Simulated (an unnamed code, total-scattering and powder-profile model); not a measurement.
**Reading a pair distribution function**

The sample is crystalline Mg6BRh. G(r) = 4πr[ρ(r) − ρ₀] is calculated in real space: each pair gives a Gaussian of variance (Ui + Uj)(1 − δ₂/r² + Qbroad²r²) and weight bi bj/⟨b⟩², damped by exp(−(Qdamp r)²/2) and cut at Qmax. Settings: X-ray weights (bi = Z), Uiso Rh 0.009, Mg 0.0144, B 0.0179 Å², Qmax 25 Å⁻¹, Qdamp 0.04 Å⁻¹, Qbroad 0.01 Å⁻¹, δ₂ 0 Å², r up to 12.0 Å.

r (Å), G (Å⁻²) and a bar:
```
     0.90      -0.66 #########
     1.10      -0.80 #########
     1.20      -0.87 #########
     1.40      -1.02 ########
     1.50      -1.09 ########
     1.70      -1.23 ########
     1.80      -1.31 ########
     2.00      -1.45 #######
     2.20      -1.59 #######
     2.30      -1.66 #######
     2.50      -1.38 #######
     2.60      -0.27 ##########
     2.80       5.71 ########################
     3.00       6.01 #########################
     3.10       2.48 #################
     3.30      -1.88 ######
     3.40      -2.36 #####
     3.60      -2.56 #####
     3.70      -2.46 #####
     3.90      -0.42 ##########
     4.10       1.84 ###############
     4.20       0.43 ############
     4.40      -2.51 #####
     4.50      -2.97 ####
     4.70      -1.89 ######
     4.80       0.68 ############
     5.00       7.17 ############################
     5.20       2.54 #################
     5.30      -1.00 ########
     5.50      -2.73 ####
     5.60      -1.33 ########
     5.80       0.83 #############
     6.00      -2.13 ######
     6.10      -2.85 ####
     6.30       0.18 ###########
     6.40       2.53 #################
     6.60       1.52 ##############
     6.70      -1.03 ########
     6.90      -3.49 ##
     7.10      -3.10 ###
     7.20      -3.22 ###
     7.40      -1.20 ########
     7.50       2.84 ##################
     7.70       8.10 ##############################
     7.90       0.51 ############
     8.00      -2.09 ######
     8.20      -3.10 ###
     8.30      -3.17 ###
     8.50      -0.59 #########
     8.60       1.52 ##############
     8.80       1.54 ##############
     9.00       0.40 ############
     9.10       0.87 #############
     9.30       0.06 ###########
     9.40      -0.70 #########
     9.60      -0.51 ##########
     9.70      -1.17 ########
     9.90      -2.57 #####
    10.10       0.35 ############
    10.20       2.44 #################
    10.40       6.21 ##########################
    10.50       5.39 ########################
    10.70      -1.47 #######
    10.90      -4.52 
    11.00      -3.05 ###
    11.20       0.03 ###########
    11.30      -0.26 ##########
    11.50      -1.30 ########
    11.60      -1.50 #######
    11.80      -0.42 ##########
```

Q: Which pairs make the first peaks, at what distances and how many?

| maximum (Å) | G (Å⁻²) | heaviest pairs near it |
| --- | --- | --- |
| 2.91 | 7.5 | Rh–Mg 2.873 to 2.930 Å, 12 per Rh on average; Mg–Mg 2.873 to 2.930 Å, 8 per Mg on average |
| 4.07 | 1.9 | Rh–Rh 4.064 Å, 4 per Rh on average; Mg–Mg 4.064 Å, 4 per Mg on average |

Weights bi bj/⟨b⟩² an atom pair: Rh–Rh 8.71, Rh–Mg 2.32, Rh–B 0.97, Mg–Mg 0.62, Mg–B 0.26, B–B 0.11.

Further pairs under 3.3 Å, not among the heaviest above: Mg–B 2.873 Å, 0.7 per Mg; Mg–B 2.900 Å, 1.3 per Mg.

Below the shortest distance G follows −4πρ₀r with ρ₀ = 0.0579 Å⁻³, a slope of -0.728 Å⁻³. The cut at Qmax adds ripples of period 2π/Qmax = 0.25 Å.

The structure:

Space group P4/mmm (no. 123), a = 4.0636 Å, c = 8.3624 Å.

```
site  atom    x    y       z
  1b    Rh    0    0     1/2
  4i    Mg    0  1/2  0.7525
  1d    Mg  1/2  1/2     1/2
  1c    Mg  1/2  1/2       0
  1a     B    0    0       0
```

A made-up structure: cell and coordinates come from a PBE relaxation of a made-up starting structure.

Run time: 9.7 s on 4 threads of Arm Neoverse V2, shared host (unnamed code, cell relaxation, PBE, Mg6BRh, 8 atoms, k-mesh 6×6×3, cutoff 420 eV).

[Logs are printed without paths, hosts, clocks, repeated set-up lines and the standing remarks that a program may print on its own settings, such as how far it seeks lower states.]

[A formula made up here can match a known compound.]
